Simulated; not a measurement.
# V_N-V_Al in AlN (F-43m), charge +2, part 2 of 2

How does the lattice of AlN (F-43m) respond to V_N-V_Al at charge +2, and which states lie at the filling edge? The model is a cell of 54 host atoms with 1 N and 1 Al taken out.

Plane-wave PAW DFT, r2SCAN, HSE06 and PBE0; relaxation and single points of a defect supercell at fixed charge in a uniform background.

So far: The structure; Relaxing the atoms, r2SCAN.

## (3) Relaxation, HSE06

Level of this step: plane-wave PAW DFT, HSE06; relaxation of all atoms of a supercell at fixed charge in a uniform background; PAW set soft_1.

A change of functional changes the forces, most of all where a carrier localises, so the structure is relaxed again under HSE06.

Input file qp2.hrelax/input.yaml:

```yaml
crystal:
  checkpoint: "../qp2.relax.run"
  host: checkpoint
total_charge: 2
basis:
  ecutwfc: 420
  xc_grid: 2
hamiltonian:
  xc: hse06
  pseudopotentials: { kind: paw, paw: { folder: soft_1 } }
kpoints:
  mp_grid: { grid: [1, 1, 1], shift: [0.25, 0.25, 0.25] }
scf:
  occupations: { method: fixed }
  max_iter: 100
output:
  forces: true
  charged_corrections:
    epsilon: 4.64
    static_epsilon: 8.51
    defect_position: [0.375, 0.375, 0.541667]
relax:
  f_tol: 0.03
  max_steps: 40
  escape_saddle: false
checkpoint:
  write: "../qp2.hrelax.run"
  compress: false
  write_wavefunctions: true
  write_every: 100000
```

Launch:

```sh
dft run input.yaml --threads 8 --pin off --max-ram 18841MiB --backend cpu --events-out ev --progress --plain --runs-dir out
```

Numbers of over 12 decimals in the logs are rounded to 6 here.

Log:

```text
[...]
Warning: kpoints.mp_grid.shift: disabling space-group detection — at a shift other than 0 and half a step a hybrid functional's run that is held to the crystal's symmetry can end above its lowest state, and by default nothing tells of it, so the full k-mesh [...]
crystal.checkpoint: the structure is that of <dir>, a `relax` run, at its step 7: its result, under r2scan at a charge of 2 e; 52 atoms read, 0 with a starting moment; this deck's functional is hse06; no density is read with it (checkpoint.read); [...]
exact exchange: scf.exx.singularity resolves to wigner_seitz, which cuts the screened interaction at the faces of the exchange supercell's Wigner-Seitz cell, so that each pair interacts once, at the shortest of its separations (the periodic images that this [...]
[...]
davidson cushion auto → on  (no smearing: the cushion is to keep the highest requested band from converging to the state above it; pin scf.eigensolver.cushion to override)
Crystal: 52 atoms, lattice volume = 563.102 Å³
Basis set: ecut = 420 eV, 10969 PW (Γ), exchange–correlation on 128×128×128 points (8 copies of the dense FFT grid, shifted against one another)
Bands: 155, of which v1, the nominal top of the filled ones, is band 103 counted from 1 (102 counted from 0)
Symmetry: 1 space group operations
k-points: 1
[...]
SCF iter   1: F=—  HF=-24082.575334 eV  |F-HF|=—  |Δ(HF+E_count)|=         —  Δρ=1.52e-1  dr2=1.61e2  ethr=1.00e-1  ⟨swp⟩=5.0  Hψ=615  notcnv=0
[...]
SCF iter  25: F=-24034.660044 eV  HF=-24034.660044 eV  |F-HF|=1.03e-8  |Δ(HF+E_count)|=   6.13e-9  Δρ=1.29e-6  dr2=1.41e-8  ethr=3.72e-10  ⟨swp⟩=2.0  Hψ=341  notcnv=0
SCF 1 converged in 25 iterations: F = -24034.660044 eV  dr2 = 1.41e-8
[...]
Exchange kernel: α = 0.2500, screened, ω = 0.2079 Å⁻¹, Wigner–Seitz truncation, v(0) = 812.2802 eV·Å³, q-mesh 1×1×1, nearest image of the exchange supercell L = 9.27 Å, pair-density grid 40×40×40, without the augmentation charges, whose exchange is taken in [...]
Frozen-core exchange: fock
[...]
SCF iter  18: F=-24045.458770 eV  HF=-24045.458788 eV  |F-HF|=1.80e-5  |Δ(HF+E_count)|=   1.14e-5  Δρ=4.36e-5  dr2=2.65e-5  ethr=2.97e-8  ⟨swp⟩=4.0  Hψ=353  notcnv=0
SCF 2 stopped early in 18 iterations: F = -24045.458770 eV  dr2 = 2.65e-5
  Residual-converged pass: ⟨swp⟩=4.0  Hψ=393  notcnv=0  max |occ|·‖R‖ = 5.2e-6 eV (tolerance 6.7e-6 eV)  dr2=2.64e-5  dr2_onsite=3.18e-7  max |Δocc| = 0.0e0
hybrid outer 1: dexx = +8.352e-2 eV, tail = 7.90e-5 eV
SCF iter   1: F=—  HF=-24045.458484 eV  |F-HF|=—  |Δ(HF+E_count)|=         —  Δρ=9.11e-5  dr2=9.28e-5  ethr=1.92e-7  ⟨swp⟩=5.0  Hψ=352  notcnv=0
[...]
SCF iter   9: F=-24045.458480 eV  HF=-24045.458480 eV  |F-HF|=2.27e-8  |Δ(HF+E_count)|=   3.14e-8  Δρ=1.52e-6  dr2=2.97e-8  ethr=1.03e-10  ⟨swp⟩=4.0  Hψ=354  notcnv=0  defer=5
SCF 3 converged in 9 iterations: F = -24045.458480 eV  dr2 = 2.97e-8
[...]
hybrid outer 2: dexx = +2.346e-6 eV, tail = 6.21e-8 eV, Δε = 1.80e-3 eV (about 7.02e-5 eV left of the loop's levels), ΔF = 3.56e-3 eV/Å (tail 4.25e-4)
at 1 of the mixer's solves, all of them in the SCFs whose states led to this one, it left a direction of its history that read negative out of its fit and stepped the other way along it
WARN: the filled states extend beyond the cell (their overlap across the Brillouin zone is 0.119, against 0 in a metal and nearly 1 for localised states). With one k-point a hybrid's gap, moments and forces can then be wrong. [...]
relax step   1: F+E_penalty+E_count = -24045.45848027 eV  Δ(F+E_penalty+E_count) = +0.000e0 eV  max|allowed force component| = 9.576e-2 eV/Å  Δτ_max = 0.0000 Å  (52 SCF iters, accepted)
[...]
relax step   2: F+E_penalty+E_count = -24045.46262881 eV  Δ(F+E_penalty+E_count) = -4.149e-3 eV  max|allowed force component| = 6.753e-2 eV/Å  Δτ_max = 0.0123 Å  (17 SCF iters, accepted)
[...]
relax step   3: F+E_penalty+E_count = -24045.46374281 eV  Δ(F+E_penalty+E_count) = -1.114e-3 eV  max|allowed force component| = 2.220e-2 eV/Å  Δτ_max = 0.0045 Å  (19 SCF iters, accepted)
hybrid SCF converged: 2 outer / 19 inner (+0 warm-up), last move |dexx| = 3.19e-8 eV, tail = 2.24e-8 eV
Stability not checked: this state was not tested for a lower state beside it, because the functional holds exact exchange (a hybrid, or Hartree-Fock), whose exchange loop this test does not read (fock_operator; see scf.lower_state_search)
Free energy (F): -24045.463743 eV
[...]
Internal energy: -24045.463743 eV  (E = F + TS)
E sigma→0 (E₀):  -24045.463743 eV
Fermi energy:    6.630310 eV
[...]
--- Forces (eV/Å), atoms counted from 1 ---
  atom   1  Al     0.00072656     0.00023147     0.00233380
  atom   2  N     -0.00453901    -0.00093095    -0.00035572
  [... 7 atoms left out ...]
  atom  10  N      0.00054412     0.00230139    -0.00440102
  atom  11  Al    -0.00297355    -0.00901136    -0.00766402
  atom  12  N      0.00237061     0.00093559    -0.00734635
  [... 4 atoms left out ...]
  atom  17  Al    -0.00443991     0.00337345     0.01494591
  [... 6 atoms left out ...]
  atom  24  N      0.00421933     0.00039157     0.00045439
  [... 2 atoms left out ...]
  atom  27  Al     0.00054877    -0.00123577     0.00601072
  atom  28  N      0.00012140     0.00919928    -0.00163837
  [... 2 atoms left out ...]
  atom  31  Al    -0.00251900     0.00666966    -0.00376487
  [... 6 atoms left out ...]
  atom  38  N      0.00073474     0.00785479    -0.00353243
  [... 4 atoms left out ...]
  atom  43  Al     0.00436437    -0.00526840    -0.00288788
  [... 9 atoms left out ...]
  max |Σ_I F_I| component: 6.73e-5 eV/Å
--- Charged-cell corrections in eV (Makov–Payne, q = +2.000 e, ε = 8.510) ---
[...]
E_corr1          = +1.183667  (monopole, q²α_M/2εL)
[...]
--- Band table (eV) ---
[...]
guard bands above this table: 15 of the run's 155 bands. The solve was not asked for them (output.publish_guard_bands: true or output.eigenvalues: true publishes all)
--- Relaxed structure (3 steps of the walk, 3 accepted, 0 SCFs on fresh bases) ---
  F+E_penalty+E_count = -24045.46374281 eV   max|allowed force component| = 2.220e-2 eV/Å
  atoms:
    - { symbol: Al, position: [-0.000425, -0.000378, -0.000343] }
    - { symbol: N, position: [0.083467, 0.082838, 0.084753] }
    [... 7 atoms left out ...]
    - { symbol: N, position: [0.082683, 0.418064, 0.418667] }
    - { symbol: Al, position: [0.000856, 0.330917, 0.669636] }
    - { symbol: N, position: [0.065079, 0.425394, 0.755935] }
    [... 4 atoms left out ...]
    - { symbol: Al, position: [0.004125, 0.667395, 0.667993] }
    [... 6 atoms left out ...]
    - { symbol: N, position: [0.429581, 0.042745, 0.759804] }
    [... 2 atoms left out ...]
    - { symbol: Al, position: [0.316254, 0.316776, 0.319168] }
    - { symbol: N, position: [0.421973, 0.429895, 0.756716] }
    [... 2 atoms left out ...]
    - { symbol: Al, position: [0.317243, 0.711690, 0.321313] }
    [... 6 atoms left out ...]
    - { symbol: N, position: [0.748754, 0.083311, 0.417759] }
    [... 4 atoms left out ...]
    - { symbol: Al, position: [0.714279, 0.317622, 0.319025] }
    [... 9 atoms left out ...]
```

Run time: 1.7 min. Hardware: 8 threads of Arm Neoverse V2, shared host; peak memory 1.4 GiB; 13 min of CPU time.

Relaxation path:

```csv
step,energy less that of the first step (eV),largest force component (eV/Å)
1,0.0000,0.0958
2,-0.0041,0.0675
3,-0.0053,0.0222
```

The atoms that moved most (Å):

```csv
atom,dx,dy,dz,length
N28,-0.006,-0.008,-0.008,0.013
Al43,-0.007,0.006,0.008,0.012
Al31,0.004,-0.007,0.009,0.012
Al27,-0.007,-0.008,-0.005,0.012
N12,-0.004,0.008,0.004,0.010
Al23,-0.003,-0.004,-0.003,0.006
N24,0.001,-0.005,0.002,0.005
```

The largest force component ends at 0.0222 eV/Å, within the tolerance of 0.03 eV/Å. The energy fell by 0.01 eV.

The atoms nearest to the centre after the run:

```csv
atom,distance (Å)
N12,2.509
N28,2.554
N24,2.658
Al31,2.692
Al43,2.714
Al27,2.715
N10,3.218
Al17,3.220
N38,3.223
N44,3.227
Al11,3.228
N22,3.233
Al33,3.233
Al45,3.234
N16,3.236
N32,3.247
```

## (4) Single point

Defect states can disperse in a cell of this size, so the energy is taken again at a 2×2×2 shifted mesh, on the relaxed structure. This run also reports how far each state near the gap is spread.

The sampling is now a 2×2×2 shifted mesh.

Input file qp2.hyb/input.yaml:

```yaml
crystal:
  checkpoint: "../qp2.hrelax.run"
  host: checkpoint
total_charge: 2
basis:
  ecutwfc: 420
  xc_grid: 2
hamiltonian:
  xc: hse06
  pseudopotentials: { kind: paw, paw: { folder: soft_1 } }
kpoints:
  mp_grid: { grid: [2, 2, 2], shift: [0.5, 0.5, 0.5] }
scf:
  occupations: { method: fixed }
  max_iter: 100
output:
  forces: true
  charged_corrections:
    epsilon: 4.64
    static_epsilon: 8.51
    defect_position: [0.375, 0.375, 0.541667]
  eigenvalues: true
  eigenstates: { localisation: true }
  populations: true
checkpoint:
  read: "../qp2.hrelax.run"
  write: "../qp2.hyb.run"
  compress: false
  write_wavefunctions: false
  write_every: 100000
```

Log:

```text
[...]
Crystal: 52 atoms, lattice volume = 563.102 Å³
Basis set: ecut = 420 eV, 10969 PW (Γ), exchange–correlation on 128×128×128 points (8 copies of the dense FFT grid, shifted against one another)
Bands: 155, of which v1, the nominal top of the filled ones, is band 103 counted from 1 (102 counted from 0)
Symmetry: 1 space group operations
[...]
k-points: 4 of 8 (time reversal used)
[...]
Stability of the state it starts from, as read at its close in the unpolarized treatment: not read, because the functional holds exact exchange (a hybrid, or Hartree-Fock), whose exchange loop this test does not read (fock_operator)
[...]
SCF iter  14: F=-24036.901694 eV  HF=-24036.901695 eV  |F-HF|=9.06e-7  |Δ(HF+E_count)|=   2.96e-5  Δρ=1.52e-5  dr2=1.39e-6  ethr=1.88e-7  ⟨swp⟩=2.0  Hψ=2728  notcnv=0
SCF 1 stopped early in 14 iterations: F = -24036.901694 eV  dr2 = 1.39e-6
[...]
Frozen-core exchange: fock
[...]
atom  44  N      0.03080565    -0.00816237    -0.04713300
  [... 8 atoms left out ...]
  max |Σ_I F_I| component: 5.30e-5 eV/Å
--- Charged-cell corrections in eV (Makov–Payne, q = +2.000 e, ε = 4.640 of the electrons, 8.510 with the ions) ---
[...]
E_corr1          = +2.170906  (monopole, q²α_M/2εL)
  F Makov-Payne    = n/a  (the rows are of the electrons' constant alone; dft place-levels tells what screens the charge)
[...]
--- Band table (eV) ---
[...]
[... further k-points left out ...]
--- Löwdin populations: 52 sites ---
  site symbol       q [e]
     0     Al      1.8781
     1      N      6.0110
[...]
9      N      6.0160
  [... 1 atom left out ...]
    11      N      5.8303
[...]
16     Al      1.8811
[...]
23      N      5.8007
[...]
26     Al      1.8183
    27      N      5.8730
  [... 2 atoms left out ...]
    30     Al      1.8211
  [... 6 atoms left out ...]
    37      N      6.0148
  [... 4 atoms left out ...]
    42     Al      1.8187
    43      N      6.0139
  [... 8 atoms left out ...]
  spilling = 0.008011 (of n_electrons = 206.000000)
[key lines of the parts left out:]
Free energy (F): -24047.335935 eV
Fermi energy:    6.691177 eV
```

Run time: 4 min. Hardware: 8 threads; peak memory 7.4 GiB.

The column dr2 measures how far the density is from self-consistency, as an energy; F and HF (Harris–Foulkes) agree once it is small.

Under HSE06 at a 2×2×2 shifted mesh the largest force component on this structure is 0.27 eV/Å, so it isn't at rest in these settings.

States next to the filling edge at the first k-point, on the run's own zero (eigenstates.tsv). The participation number counts the atoms that a state is spread over, of 52; bands count from 0.

```csv
spin,band,energy (eV),occupation,participation,largest share on,share
both,97,5.178,2.00,24.9,N50,0.09
both,98,5.234,2.00,23.2,N28,0.09
both,99,5.367,2.00,12.9,N12,0.18
both,100,5.437,2.00,26.9,N28,0.07
both,101,5.452,2.00,24.8,N28,0.08
both,102,6.656,2.00,4.1,N28,0.45
both,103,7.016,0.00,4.2,N24,0.36
both,104,8.811,0.00,8.3,Al31,0.20
both,105,11.046,0.00,33.6,Al27,0.06
both,106,11.248,0.00,31.3,Al3,0.07
both,107,11.393,0.00,34.8,Al27,0.08
```

Under HSE06 at the first k-point of a 2×2×2 shifted mesh, the highest filled state is spread over 4 of 52 atoms, and the lowest empty one, 0.36 eV above it, is spread over 4 of 52 atoms.

Valence electrons by atom (Löwdin), nearest atoms first, with the excess over far atoms of the same element, which can also hold differences between inequivalent host sites (the log counts sites from 0):

```csv
atom,distance from the centre (Å),electrons,excess
N12,2.51,5.830,-0.176
N28,2.55,5.873,-0.134
N24,2.66,5.801,-0.206
Al31,2.69,1.821,-0.056
Al43,2.71,1.819,-0.059
Al27,2.71,1.818,-0.059
N10,3.22,6.016,0.009
Al17,3.22,1.881,0.004
```

## (5) Single point, PBE0

PBE0 on the same structure is run to see how far the result rests on the functional.

qp2.hyb2/input.yaml, as its differences from qp2.hyb/input.yaml of step 4:

```diff
@@ -8,3 +8,3 @@
 hamiltonian:
-  xc: hse06
+  xc: pbe0
   pseudopotentials: { kind: paw, paw: { folder: soft_1 } }
@@ -22,7 +22,5 @@
   eigenvalues: true
-  eigenstates: { localisation: true }
-  populations: true
 checkpoint:
   read: "../qp2.hrelax.run"
-  write: "../qp2.hyb.run"
+  write: "../qp2.hyb2.run"
   compress: false
```

Log:

```text
[...]
Warning: checkpoint.read: hamiltonian.xc differs: saved hse06, current pbe0; the SCF iterates under this deck's functional from the saved state
Warning: checkpoint.read: where the exact-exchange loop starts from the saved orbitals it accepts no state on its first cycle, because this run solves another Hamiltonian than the state is shown to have been converged in: a small first step does not show that [...]
[...]
Crystal: 52 atoms, lattice volume = 563.102 Å³
Basis set: ecut = 420 eV, 10969 PW (Γ), exchange–correlation on 128×128×128 points (8 copies of the dense FFT grid, shifted against one another)
Bands: 155, of which v1, the nominal top of the filled ones, is band 103 counted from 1 (102 counted from 0)
Symmetry: 1 space group operations
[...]
k-points: 4 of 8 (time reversal used)
[...]
--- Forces (eV/Å), atoms counted from 1 ---
  atom   1  Al     0.04449851     0.04476714     0.06701396
  atom   2  N     -0.02589217    -0.02226834    -0.08738287
  [... 7 atoms left out ...]
  atom  10  N      0.01884242    -0.08312245    -0.07004781
  [... 1 atom left out ...]
  atom  12  N     -0.10981181    -0.11422965    -0.15066668
  [... 4 atoms left out ...]
  atom  17  Al     0.04826307    -0.04319634    -0.12654886
  [... 6 atoms left out ...]
  atom  24  N      0.16807873     0.00893951     0.22268256
  [... 2 atoms left out ...]
  atom  27  Al     0.05830819     0.08900108     0.01713158
  atom  28  N     -0.24100063     0.11846363    -0.00599992
  [... 2 atoms left out ...]
  atom  31  Al     0.00130078     0.00892398     0.02315473
  [... 6 atoms left out ...]
  atom  38  N     -0.07013084     0.01131256    -0.04937251
  [... 4 atoms left out ...]
  atom  43  Al     0.04899242     0.01619564    -0.03030308
  atom  44  N      0.02266123    -0.01197803    -0.04907564
  [... 8 atoms left out ...]
  max |Σ_I F_I| component: 9.78e-5 eV/Å
[...]
E_corr1          = +2.170906  (monopole, q²α_M/2εL)
[...]
--- Band table (eV) ---
[...]
[... further k-points left out ...]
[key lines of the parts left out:]
Free energy (F): -24053.268645 eV
Fermi energy:    6.415805 eV
```

It took 3.3 min on 8 threads; peak memory 7.4 GiB.

Under PBE0 at a 2×2×2 shifted mesh the largest force component on this structure is 0.24 eV/Å, so it isn't at rest in these settings. Filled and empty levels lie 0.71 eV apart.

## (6) Results

```json
{
  "charge": "+2",
  "total moment": "none, the run has no spin polarisation",
  "energy over the lowest state of this charge, uncorrected": "1.22 eV",
  "energy gained in the first finished relaxation of this state as set up": "3.65 eV, from the randomly displaced start",
  "largest displacement from the ideal sites (HSE06)": "0.37 Å, counted against the far atoms",
  "atoms nearest to the centre (HSE06)": "N 2.51, N 2.55, N 2.66, Al 2.69, Al 2.71, Al 2.71 Å",
  "highest filled state at the first k-point": "spread over 4 of 52 atoms",
  "lowest empty state at the first k-point": "0.36 eV above it, spread over 4 of 52 atoms"
}
```

In words: At charge +2 the cell relaxes by 3.65 eV from its start (a figure that depends in part on that start) in its first finished relaxation; after the last one (HSE06) atoms stand up to 0.37 Å from the ideal sites; at the first k-point the highest filled state is spread over 4 of 52 atoms and the lowest empty one lies 0.36 eV above it. Another run of this charge, with another spin or start, lies 1.22 eV lower under PBE0 at a 2×2×2 shifted mesh, so this is not the ground state. The energy fell by 3.648 eV from the randomly displaced start; against the sites as typed, Al27 ends farthest off, by 0.35 Å, once the mean shift is taken out. Under HSE06, first to last step the energy falls by 0.005 eV; the largest move, 0.013 Å, is that of N28. Under HSE06 at a 2×2×2 shifted mesh the largest force component on this structure is 0.27 eV/Å, so it isn't at rest in these settings. Limits: the structures are those of HSE06; force components of up to 0.24 eV/Å remain in a run at the final settings.

[Logs are printed without paths, hosts, clocks, repeated set-up lines and the standing remarks that a program may print on its own settings, such as how far it seeks lower states.]

[Hosts, paths, dates, database ids (printed as entryN), source tags and the programs' standing remarks are cut or masked in the printed files.]

[A defect's name tells the site on which it was built; relaxed atoms can leave that site.]

[For some hosts the program warned that the k-mesh of the response run may be too coarse for force constants and the static dielectric constant; such warnings are not shown here.]
